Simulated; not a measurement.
## RbCl (001) on Ta(100): work function and capacitance

How does RbCl (001) on Ta(100) act as a gate dielectric or work-function layer?

Method: plane-wave DFT, PBE-D3(BJ), built-in PAW.

### Step 1. The structure

The cell holds 10 atoms: 10 Ta. Cell: a = 4.653 Å, b = 4.653 Å, c = 24.652 Å, α = 90.0°, β = 90.0°, γ = 90.0°. Vacuum lies along c.

### Step 2. The bare metal

The metal alone, strained to the film's lattice, gives the work function from which the change is counted. The dipole correction removes the false field that a one-sided slab makes across the periodic vacuum, so each face gets a flat vacuum level of its own.

The input, input.yaml:

```yaml
crystal:
  lattice:
    - [4.65276262, 0.0, 0.0]
    - [0.0, 4.65276262, 0.0]
    - [0.0, 0.0, 24.6521750054]
  atoms:
    - { symbol: Ta, position: [0.0, 0.0, 0.3650793489] }
    - { symbol: Ta, position: [0.5, 0.5, 0.3650793489] }
    - { symbol: Ta, position: [0.0, 0.5, 0.4325396745] }
    - { symbol: Ta, position: [0.5, 0.0, 0.4325396745] }
    - { symbol: Ta, position: [0.0, 0.0, 0.5] }
    - { symbol: Ta, position: [0.5, 0.5, 0.5] }
    - { symbol: Ta, position: [0.0, 0.5, 0.5674603255] }
    - { symbol: Ta, position: [0.5, 0.0, 0.5674603255] }
    - { symbol: Ta, position: [0.0, 0.0, 0.6349206511] }
    - { symbol: Ta, position: [0.5, 0.5, 0.6349206511] }
kpoints:
  mp_grid: { grid: [8, 8, 1] }
hamiltonian:
  xc: pbe
  dispersion: d3bj
scf:
  occupations: { method: fermi_dirac, width: 0.1 }
  convergence: { dr2_threshold: 1.0e-09 }
efield:
  axis: 3
  dipole_correction: true
  ramp_position: 0.97
  ramp_width: 0.06
relax:
  f_tol: 0.01
  max_steps: 90
  constraints: [{ sites: [0, 1, 2, 3] }]
output:
  write_potential: true
  write_density: true
  volumetric_format: npy
```

Started as:

```sh
$ dft run input.yaml --threads 4 --pin off --max-ram 12288MiB --backend cpu --events-out ev --progress --plain --runs-dir out
```

Numbers of over 12 decimals in the logs are rounded to 6 here.

The log of the run:

```text
Engine: dft, aarch64-unknown-linux-gnu
Pseudopotentials: kind: paw
Pseudopotential: Ta, paw, valence charge 13, recommended cutoff 420 eV (normal), Ta.paw
Functional definition: PBE
  parameter kappa = 0.804
  parameter beta = 0.066725
  exchange = pbe_x(kappa = kappa, mu = beta*pi^2/3)
  correlation = pbe_c(beta = beta)
Crystal: 10 atoms, lattice volume = 533.675 Å³
Basis set: ecut = 420 eV, 10403 PW (Γ), exchange–correlation on 64×64×360 points (8 copies of the dense FFT grid, shifted against one another)
Bands: 78, of which v1, the nominal top of the filled ones, is band 65 counted from 1 (64 counted from 0)
Symmetry: 16 space group operations
k-points: 15 of 64
Non-local potential: Ta, projectors of the file, l = 0: 3, l = 1: 2, l = 2: 2, l = 3: 1
PAW form: soft (Blöchl's): semilocal exchange-correlation on the pseudo side does not see the compensation charge
PAW one-centre angular grid: Ta, 590 points (default); XC on 64 Gauss nodes
Initial density: superposition of atomic densities (neutral atoms: chi_scale 0, normalization atom), corrected by the library's trained network
Initial wavefunctions: pseudopotential atomic-orbital guess
Functional: x = pbe(κ = 0.804, μ = 0.219515), c = pbe(β = 0.066725)
SCF iter   1: F=—  HF=-99319.927270 eV  |F-HF|=—  |Δ(HF+E_count)|=         —  Δρ=7.97e-3  dr2=4.52e0  ethr=1.77e-3  p=-0.000 e·Å  D=-1.49e-14 V/Å  ΔV_dip=0.00 eV  dr2_dipole=1.52e-8  V_vac-E_F(+/−)=4.09/4.09 eV  ⟨swp⟩=10.3  Hψ=5646  notcnv=0
efield: sawtooth ramp at fractional position 0.9700 (set: `efield.ramp_position`, or a place that a band, a saddle search or an elastic batch's reference lends), width 0.0600; the density the first Hamiltonian is built on has a dipole p = -0.000 e·Å; the dipole correction subtracts the counter field D = -1.49e-14 V/Å, which shifts the + side's vacuum level by +0.00 eV against the − side's; the planar-averaged density in the ramp window peaks in size at 2.8e-5 e/Å³
preconditioner: auto → LDOS  [metal: Δε(μ)=0.006 eV  Ē_g=3.344 eV  σ=0.100 eV  W_gap=0.01  n_scr=96 (ndim 8)  ℏωp=11.4 eV  f_vac=0.563  D(μ)=11.13/eV (n_scr^D=70)  β→1.0]
SCF iter   2: F=—  HF=-99319.767674 eV  |F-HF|=—  |Δ(HF+E_count)|=   1.60e-1  Δρ=3.75e-3  dr2=8.39e-1  ethr=1.77e-3  p=0.000 e·Å  D=1.90e-6 V/Å  ΔV_dip=-0.00 eV  dr2_dipole=4.83e-8  V_vac-E_F(+/−)=3.91/3.91 eV  ⟨swp⟩=3.2  Hψ=1733  notcnv=0
SCF iter   3: F=—  HF=-99319.742708 eV  |F-HF|=—  |Δ(HF+E_count)|=   2.50e-2  Δρ=6.34e-4  dr2=7.86e-3  ethr=6.45e-4  p=-0.000 e·Å  D=-1.56e-6 V/Å  ΔV_dip=0.00 eV  dr2_dipole=1.15e-9  V_vac-E_F(+/−)=3.97/3.97 eV  ⟨swp⟩=1.8  Hψ=1219  notcnv=0
SCF iter   4: F=—  HF=-99319.744308 eV  |F-HF|=—  |Δ(HF+E_count)|=   1.60e-3  Δρ=2.36e-4  dr2=8.12e-4  ethr=6.05e-6  p=-0.000 e·Å  D=-1.02e-7 V/Å  ΔV_dip=0.00 eV  dr2_dipole=4.38e-10  V_vac-E_F(+/−)=3.97/3.97 eV  ⟨swp⟩=2.7  Hψ=1588  notcnv=0
SCF iter   5: F=—  HF=-99319.744367 eV  |F-HF|=—  |Δ(HF+E_count)|=   5.99e-5  Δρ=7.11e-5  dr2=6.43e-5  ethr=6.25e-7  p=0.000 e·Å  D=4.10e-7 V/Å  ΔV_dip=-0.00 eV  dr2_dipole=3.37e-10  V_vac-E_F(+/−)=3.98/3.98 eV  ⟨swp⟩=2.3  Hψ=1637  notcnv=0
SCF iter   6: F=—  HF=-99319.744557 eV  |F-HF|=—  |Δ(HF+E_count)|=   1.89e-4  Δρ=1.55e-5  dr2=1.46e-5  ethr=4.95e-8  p=-0.000 e·Å  D=-1.99e-8 V/Å  ΔV_dip=0.00 eV  dr2_dipole=7.99e-12  V_vac-E_F(+/−)=3.99/3.99 eV  ⟨swp⟩=2.5  Hψ=1659  notcnv=0
SCF iter   7: F=—  HF=-99319.744540 eV  |F-HF|=—  |Δ(HF+E_count)|=   1.71e-5  Δρ=6.93e-6  dr2=7.41e-7  ethr=1.12e-8  p=0.000 e·Å  D=5.18e-8 V/Å  ΔV_dip=-0.00 eV  dr2_dipole=4.19e-12  V_vac-E_F(+/−)=3.99/3.99 eV  ⟨swp⟩=2.1  Hψ=1516  notcnv=0
SCF iter   8: F=—  HF=-99319.744824 eV  |F-HF|=—  |Δ(HF+E_count)|=   2.84e-4  Δρ=1.95e-6  dr2=5.45e-8  ethr=5.70e-10  p=-0.000 e·Å  D=-5.42e-11 V/Å  ΔV_dip=0.00 eV  dr2_dipole=3.25e-13  V_vac-E_F(+/−)=3.99/3.99 eV  ⟨swp⟩=2.9  Hψ=2196  notcnv=0
SCF iter   9: F=—  HF=-99319.744824 eV  |F-HF|=—  |Δ(HF+E_count)|=   5.26e-8  Δρ=6.30e-7  dr2=6.84e-9  ethr=4.19e-11  p=-0.000 e·Å  D=-8.20e-10 V/Å  ΔV_dip=0.00 eV  dr2_dipole=4.66e-16  V_vac-E_F(+/−)=3.99/3.99 eV  ⟨swp⟩=2.9  Hψ=2131  notcnv=0
SCF iter  10: F=-99319.744824 eV  HF=-99319.744824 eV  |F-HF|=4.37e-11  |Δ(HF+E_count)|=   3.52e-9  Δρ=1.31e-7  dr2=2.21e-10  ethr=1.00e-12  p=0.000 e·Å  D=2.69e-9 V/Å  ΔV_dip=-0.00 eV  dr2_dipole=1.46e-14  V_vac-E_F(+/−)=3.99/3.99 eV  ⟨swp⟩=10.3  Hψ=7666  notcnv=0
SCF 1 converged in 10 iterations: F = -99319.744824 eV  dr2 = 2.21e-10
  greatest PAW one-centre occupation: 0.999 electrons in one spin orbital (limit 2), on the Ta atom at site 7 (counted from 0), in its partial waves of l = 0
relax step   1: F+E_penalty+E_count = -99319.74482395 eV  Δ(F+E_penalty+E_count) = +0.000e0 eV  max|allowed force component| = 1.348e0 eV/Å  Δτ_max = 0.0000 Å  (10 SCF iters, accepted)
Initial density: handed on by an earlier stage of this run
Initial wavefunctions: those handed on with the density
SCF iter   1: F=—  HF=-99320.396138 eV  |F-HF|=—  |Δ(HF+E_count)|=         —  Δρ=1.39e-2  dr2=7.49e0  ethr=3.10e-3  p=-0.000 e·Å  D=-8.46e-9 V/Å  ΔV_dip=0.00 eV  dr2_dipole=1.12e0  V_vac-E_F(+/−)=4.09/4.09 eV  ⟨swp⟩=7.2  Hψ=3112  notcnv=0
efield: sawtooth ramp at fractional position 0.9700 (set: `efield.ramp_position`, or a place that a band, a saddle search or an elastic batch's reference lends), width 0.0600; the density the first Hamiltonian is built on has a dipole p = -0.000 e·Å; the dipole correction subtracts the counter field D = -8.46e-9 V/Å, which shifts the + side's vacuum level by +0.00 eV against the − side's; the planar-averaged density in the ramp window peaks in size at 1.8e-6 e/Å³
preconditioner: auto → LDOS  [metal: Δε(μ)=0.050 eV  Ē_g=3.428 eV  σ=0.100 eV  W_gap=0.12  n_scr=96 (ndim 8)  ℏωp=11.4 eV  f_vac=0.570  D(μ)=9.16/eV (n_scr^D=48)  β→1.0]
SCF iter   2: F=—  HF=-99320.004273 eV  |F-HF|=—  |Δ(HF+E_count)|=   3.92e-1  Δρ=6.90e-3  dr2=9.40e-1  ethr=3.10e-3  p=0.041 e·Å  D=1.39e-2 V/Å  ΔV_dip=-0.34 eV  dr2_dipole=4.51e-2  V_vac-E_F(+/−)=3.69/4.03 eV  ⟨swp⟩=3.6  Hψ=2004  notcnv=0
SCF iter   3: F=—  HF=-99319.917817 eV  |F-HF|=—  |Δ(HF+E_count)|=   8.65e-2  Δρ=2.04e-3  dr2=1.29e-1  ethr=7.23e-4  p=0.026 e·Å  D=8.71e-3 V/Å  ΔV_dip=-0.21 eV  dr2_dipole=1.02e-2  V_vac-E_F(+/−)=3.80/4.02 eV  ⟨swp⟩=3.5  Hψ=1850  notcnv=0
SCF iter   4: F=—  HF=-99319.904655 eV  |F-HF|=—  |Δ(HF+E_count)|=   1.32e-2  Δρ=3.24e-4  dr2=2.70e-3  ethr=9.90e-5  p=0.031 e·Å  D=1.07e-2 V/Å  ΔV_dip=-0.26 eV  dr2_dipole=2.86e-4  V_vac-E_F(+/−)=3.74/4.00 eV  ⟨swp⟩=2.1  Hψ=1564  notcnv=0
[...]
SCF iter   9: F=—  HF=-99320.036287 eV  |F-HF|=—  |Δ(HF+E_count)|=   8.86e-8  Δρ=1.19e-6  dr2=2.76e-8  ethr=1.02e-10  p=0.025 e·Å  D=8.58e-3 V/Å  ΔV_dip=-0.21 eV  dr2_dipole=3.10e-9  V_vac-E_F(+/−)=3.78/3.99 eV  ⟨swp⟩=2.3  Hψ=2119  notcnv=0
SCF iter  10: F=—  HF=-99320.036287 eV  |F-HF|=—  |Δ(HF+E_count)|=   1.16e-8  Δρ=3.41e-7  dr2=2.58e-9  ethr=2.12e-11  p=0.025 e·Å  D=8.57e-3 V/Å  ΔV_dip=-0.21 eV  dr2_dipole=1.18e-10  V_vac-E_F(+/−)=3.78/3.99 eV  ⟨swp⟩=2.7  Hψ=2257  notcnv=0
SCF iter  11: F=-99320.036287 eV  HF=-99320.036287 eV  |F-HF|=1.46e-10  |Δ(HF+E_count)|=   1.56e-9  Δρ=1.10e-7  dr2=3.44e-10  ethr=1.00e-12  p=0.025 e·Å  D=8.57e-3 V/Å  ΔV_dip=-0.21 eV  dr2_dipole=2.97e-11  V_vac-E_F(+/−)=3.78/3.99 eV  ⟨swp⟩=9.5  Hψ=7589  notcnv=0
SCF 3 converged in 11 iterations: F = -99320.036287 eV  dr2 = 3.44e-10
relax step   3: F+E_penalty+E_count = -99320.03628698 eV  Δ(F+E_penalty+E_count) = -1.318e-1 eV  max|allowed force component| = 3.815e-1 eV/Å  Δτ_max = 0.1893 Å  (11 SCF iters, accepted)
[...]
relax step   4: F+E_penalty+E_count = -99320.05966021 eV  Δ(F+E_penalty+E_count) = -2.337e-2 eV  max|allowed force component| = 1.431e-1 eV/Å  Δτ_max = 0.0961 Å  (11 SCF iters, accepted)
[...]
relax step   5: F+E_penalty+E_count = -99320.06306999 eV  Δ(F+E_penalty+E_count) = -3.410e-3 eV  max|allowed force component| = 1.053e-2 eV/Å  Δτ_max = 0.0273 Å  (9 SCF iters, accepted)
SCF iter   1: F=—  HF=-99320.062659 eV  |F-HF|=—  |Δ(HF+E_count)|=         —  Δρ=1.21e-4  dr2=5.42e-4  ethr=5.41e-6  p=0.025 e·Å  D=8.60e-3 V/Å  ΔV_dip=-0.21 eV  dr2_dipole=6.54e-5  V_vac-E_F(+/−)=3.78/4.00 eV  ⟨swp⟩=2.1  Hψ=1565  notcnv=0
efield: sawtooth ramp at fractional position 0.9700 (set: `efield.ramp_position`, or a place that a band, a saddle search or an elastic batch's reference lends), width 0.0600; the density the first Hamiltonian is built on has a dipole p = 0.025 e·Å; the dipole correction subtracts the counter field D = 8.60e-3 V/Å, which shifts the + side's vacuum level by -0.21 eV against the − side's; the planar-averaged density in the ramp window peaks in size at 2.6e-6 e/Å³
preconditioner: auto → LDOS  [metal: Δε(μ)=0.025 eV  Ē_g=3.377 eV  σ=0.100 eV  W_gap=0.06  n_scr=96 (ndim 8)  ℏωp=11.4 eV  f_vac=0.570  D(μ)=9.96/eV (n_scr^D=50)  β→1.0]
SCF iter   2: F=—  HF=-99320.062641 eV  |F-HF|=—  |Δ(HF+E_count)|=   1.84e-5  Δρ=5.85e-5  dr2=1.43e-4  ethr=4.17e-7  p=0.026 e·Å  D=8.69e-3 V/Å  ΔV_dip=-0.21 eV  dr2_dipole=1.16e-6  V_vac-E_F(+/−)=3.78/4.00 eV  ⟨swp⟩=2.0  Hψ=1484  notcnv=0
SCF iter   3: F=—  HF=-99320.062649 eV  |F-HF|=—  |Δ(HF+E_count)|=   7.91e-6  Δρ=1.66e-5  dr2=1.29e-5  ethr=1.10e-7  p=0.025 e·Å  D=8.63e-3 V/Å  ΔV_dip=-0.21 eV  dr2_dipole=1.74e-6  V_vac-E_F(+/−)=3.78/4.00 eV  ⟨swp⟩=2.0  Hψ=1539  notcnv=0
SCF iter   4: F=—  HF=-99320.062815 eV  |F-HF|=—  |Δ(HF+E_count)|=   1.67e-4  Δρ=3.75e-6  dr2=2.55e-7  ethr=9.95e-9  p=0.025 e·Å  D=8.63e-3 V/Å  ΔV_dip=-0.21 eV  dr2_dipole=6.62e-9  V_vac-E_F(+/−)=3.78/4.00 eV  ⟨swp⟩=2.1  Hψ=1779  notcnv=0
SCF iter   5: F=—  HF=-99320.063088 eV  |F-HF|=—  |Δ(HF+E_count)|=   2.73e-4  Δρ=9.95e-7  dr2=1.33e-8  ethr=1.96e-10  p=0.025 e·Å  D=8.62e-3 V/Å  ΔV_dip=-0.21 eV  dr2_dipole=4.87e-11  V_vac-E_F(+/−)=3.78/4.00 eV  ⟨swp⟩=2.6  Hψ=2079  notcnv=0
SCF iter   6: F=—  HF=-99320.063088 eV  |F-HF|=—  |Δ(HF+E_count)|=   2.10e-8  Δρ=3.20e-7  dr2=2.90e-9  ethr=1.00e-12  p=0.025 e·Å  D=8.62e-3 V/Å  ΔV_dip=-0.21 eV  dr2_dipole=1.27e-9  V_vac-E_F(+/−)=3.78/4.00 eV  ⟨swp⟩=10.5  Hψ=8346  notcnv=0
SCF iter   7: F=-99320.063088 eV  HF=-99320.063088 eV  |F-HF|=1.60e-10  |Δ(HF+E_count)|=   1.00e-9  Δρ=9.45e-8  dr2=2.37e-10  ethr=1.00e-12  p=0.025 e·Å  D=8.62e-3 V/Å  ΔV_dip=-0.21 eV  dr2_dipole=4.44e-11  V_vac-E_F(+/−)=3.78/4.00 eV  ⟨swp⟩=9.7  Hψ=7192  notcnv=0
SCF 6 converged in 7 iterations: F = -99320.063088 eV  dr2 = 2.37e-10
relax step   6: F+E_penalty+E_count = -99320.06308764 eV  Δ(F+E_penalty+E_count) = -1.766e-5 eV  max|allowed force component| = 2.732e-3 eV/Å  Δτ_max = 0.0021 Å  (7 SCF iters, accepted)
NSCF: frozen V_eff on 15 k-points
the search or the solves at the SCF's close seem to have found levels that the self-consistency loop had missed (the run counts 1). By its estimate they hold under 1e-12 electrons; where the run keeps them, the occupations were computed again with them
WARN: The output density's exchange-correlation potential varies sharply where the density is thin. Do not read a vacuum level from v_tot or v_xc, or from such a field of the output density. On a cell that repeats whose density bears no net charge and no dipole along the vacuum's axis use v_es (v_loc + v_h of the components); under efield.dipole_correction with no amplitude use v_es + v_field, which holds any externa [...]
SCF converged after 7 iterations
Free energy (F): -99320.063088 eV
Harris-Foulkes:  -99320.063088 eV  (|F-HF|=1.60e-10)
Internal energy: -99319.730352 eV  (E = F + TS)
E sigma→0 (E₀):  -99319.896720 eV
Entropy (-TS):   -0.332736 eV (-33.274 meV/atom)
Fermi energy:    3.966447 eV
Dipole field:    D = 0.008613 V/Å  (p = 0.025402 e·Å, saw-weighted, corrected)
Work function:   Φ+ = 3.7833 eV   Φ− = 3.9956 eV
Levels:          The Fermi level and band energies are counted from a zero that moves with the ramp; work functions are not
--- Per-component energies (eV) ---
  E_band       = -2986.246584
  E_kinetic    = 3644.783440
  E_local      = -136912.974047  (includes V_loc(G=0)·N_el)
  E_nonlocal   = 149.358938
  E_hartree    = 66643.402757
  E_xc         = -2174.766966
  E_vxc        = -2027.248823  (∫ρ·V_xc dr)
  E_paw        = -83964.861316  (= ΣΔE_a)
  E_vpaw       = -1127.026762  (= ΣTr[D̂ρ^β])
  E_aug_tail   = 0.001516  (compensation charges beyond the density's cutoff)
  E_efield     = 0.000109  (sawtooth field / dipole correction)
  E_vefield    = 0.049019  (∫n·V_field dr)
  E_ewald      = 53299.879053
  E_disp       = -4.553836  (pairwise vdW)
  E_smearing   = -0.332736  (= −TS)
  E_closure    = -0.000000  (closes the sum)
  Σ components = -99320.063088   (vs F -99320.063088, Δ=0.00e0)
--- Forces (eV/Å), atoms counted from 1 ---
  atom   1  Ta     0.00000000     0.00000000     1.41970852
  atom   2  Ta     0.00000000    -0.00000000     1.41970852
  atom   3  Ta     0.00000000     0.00000000    -1.42350991
  atom   4  Ta     0.00000000     0.00000000    -1.42350991
  atom   5  Ta     0.00000000     0.00000000     0.00273189
  atom   6  Ta     0.00000000     0.00000000     0.00273189
  atom   7  Ta     0.00000000     0.00000000    -0.00072503
  atom   8  Ta     0.00000000     0.00000000    -0.00072503
  atom   9  Ta     0.00000000    -0.00000000     0.00179556
  atom  10  Ta    -0.00000000    -0.00000000     0.00179556
  max |Σ_I F_I| component: 2.06e-6 eV/Å
--- Band table (eV; the first three rows and the last of 15) ---
  k-point 0: bands = [... 61 lower, 3.9150, 3.9888, 4.4163, 4.4163, 4.5509, 4.6289, 4.6289, 4.9966, ... 9 higher]
  k-point 1: bands = [... 61 lower, 3.7840, 3.9120, 4.1543, 4.2025, 4.3827, 4.5180, 4.7071, 4.8272, ... 9 higher]
  k-point 2: bands = [... 61 lower, 3.3726, 3.5815, 3.6658, 3.9667, 4.2182, 4.4335, 4.6018, 4.7024, ... 9 higher]
  k-point 14: bands = [... 61 lower, 3.4799, 3.5145, 3.5145, 3.6613, 3.6613, 4.4622, 4.4622, 4.8280, ... 9 higher]
--- Relaxed structure (6 steps of the walk, 6 accepted, 0 SCFs on fresh bases) ---
  F+E_penalty+E_count = -99320.06308764 eV   max|allowed force component| = 2.732e-3 eV/Å
  atoms:
    - { symbol: Ta, position: [0.0, 0.0, 0.3650793489] }
    - { symbol: Ta, position: [0.5, 0.5, 0.3650793489] }
    - { symbol: Ta, position: [0.0, 0.5, 0.4325396745] }
    - { symbol: Ta, position: [0.5, 0.0, 0.4325396745] }
    - { symbol: Ta, position: [0, 0, 0.499610] }
    - { symbol: Ta, position: [0.5, 0.5, 0.499610] }
    - { symbol: Ta, position: [0, 0.5, 0.567587] }
    - { symbol: Ta, position: [0.5, 0, 0.567587] }
    - { symbol: Ta, position: [0, 0, 0.626344] }
    - { symbol: Ta, position: [0.5, 0.5, 0.626344] }
```

Wall time 1.9 min (4 threads of Arm Neoverse V1, shared host); peak memory 1.2 GiB.

Relaxation path:

| step | energy less that of the first step (eV) | largest force component (eV/Å) |
| --- | --- | --- |
| 1 | 0.0000 | 1.3482 |
| 2 | -0.1596 | 1.4726 |
| 3 | -0.2915 | 0.3815 |
| 4 | -0.3148 | 0.1431 |
| 5 | -0.3182 | 0.0105 |
| 6 | -0.3183 | 0.0027 |

Forces are held to the 16 operations that the run works with; a distortion that breaks them can't arise in this run.

The atoms that moved most (Å):

| atom | dx | dy | dz | length |
| --- | --- | --- | --- | --- |
| Ta9 | 0.000 | 0.000 | -0.211 | 0.211 |
| Ta10 | 0.000 | 0.000 | -0.211 | 0.211 |
| Ta5 | 0.000 | 0.000 | -0.010 | 0.010 |
| Ta6 | 0.000 | 0.000 | -0.010 | 0.010 |

This step gave:

```yaml
energy_at_zero_smearing: -99319.8967 eV
work_function_upper_face: 3.783 eV
work_function_lower_face: 3.996 eV
dipole_along_the_normal: 0.02540 e·Å
step_between_the_vacuum_levels: -0.2123 eV
```

Running mean over 1.663 and then 3.29 Å of the planar mean; the ramp of the sawtooth is left out. The electron's electrostatic potential energy less the Fermi level by z:

z (Å), electron's electrostatic potential energy less the Fermi level (eV) and a bar from the least value:
```
      3.5        4.0 ##############################
      4.0        4.0 ##############################
      4.5        4.0 ##############################
      5.0        3.9 ##############################
      5.5        3.8 ##############################
      6.0        3.4 #############################
      6.5        2.6 ###########################
      7.0        1.0 ########################
      7.5       -1.0 ####################
      8.0       -3.2 ################
      8.5       -5.3 ###########
      9.0       -7.3 #######
      9.5       -8.9 ####
     10.0       -9.9 ##
     10.5      -10.2 #
     11.0      -10.3 #
     11.5      -10.2 #
     12.0      -10.2 #
     12.5      -10.3 #
     13.0      -10.5 #
     13.5      -10.8 
     14.0      -10.9 
     14.5      -10.5 #
     15.0       -9.4 ###
     15.5       -7.7 ######
     16.0       -5.6 ###########
     16.5       -3.3 ###############
     17.0       -0.9 ####################
     17.5        1.1 ########################
     18.0        2.6 ###########################
     18.5        3.3 #############################
     19.0        3.6 #############################
     19.5        3.7 #############################
     20.0        3.8 ##############################
     20.5        3.8 ##############################
     21.0        3.8 ##############################
     21.5        3.8 ##############################
```

The relaxation took 6 steps and lowered the energy by 0.32 eV; the largest force on the free atoms ends at 0.0027 eV/Å.

The work function of the upper face is 3.78 eV.

[end of part 1 of 5]

[Logs are printed without paths, hosts, clocks, repeated set-up lines and the standing remarks that a program may print on its own settings, such as how far it seeks lower states.]

[Hosts, paths, dates, database ids (printed as entryN), source tags and the programs' standing remarks are cut or masked in the printed files.]

[Maps of the electrostatic potential energy from the program leave out the sawtooth potential of an applied field or a dipole correction, so their vacuum need not be flat; planar profiles and work functions include it.]
